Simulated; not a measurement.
Entries from a set of simulations; values are calculated unless marked as measured.

```xyz
6
Lattice="2.465 0.000 0.000 -1.233 2.135 0.000 0.000 0.000 43.483" Properties=species:S:1:pos:R:3 subject="The 3-layer graphene (AB) under a gate" method="plane-wave DFT, PBE-D3(BJ), built-in PAW (and 2 further levels or steps)" program="unnamed code" settings_of_one_run="cutoff 420 eV, 114×114×1 k-mesh, Fermi-Dirac occupations, smearing width 0.02585 eV, 3 layers, stack 3-layer graphene (AB), gates one, above, added electrons 0, PAW set soft 2, distance from the layer to a gate 4.5 Å" cost="11 runs, 35 min in all on 4 threads of Intel Xeon 6975P-C (Granite Rapids), shared host (the runs of this entry)" notes="The program’s warnings: xc potential rough in thin density." gap_with_uncharged_gates="none" gate_voltage_at_6x1e13_holes_per_cm2="-4.38 V" gate_voltage_at_11x1e13_electrons_per_cm2="+7.61 V" total_capacitance_near_9x1e13_electrons_per_cm2="2.47 µF/cm²"
C     1.233    0.712   18.350
C     0.000    1.423   18.350
C     0.000    0.000   21.741
C     1.233    0.712   21.741
C     1.233    0.712   25.132
C     0.000    1.423   25.133
```

[Logs are printed without paths, hosts, clocks, repeated set-up lines and the standing remarks that a program may print on its own settings, such as how far it seeks lower states.]

[Hosts, paths, dates, database ids (printed as entryN), source tags and the programs' standing remarks are cut or masked in the printed files.]

[Maps of the electrostatic potential energy from the program leave out the sawtooth potential of an applied field or a dipole correction, so their vacuum need not be flat; planar profiles and work functions include it.]
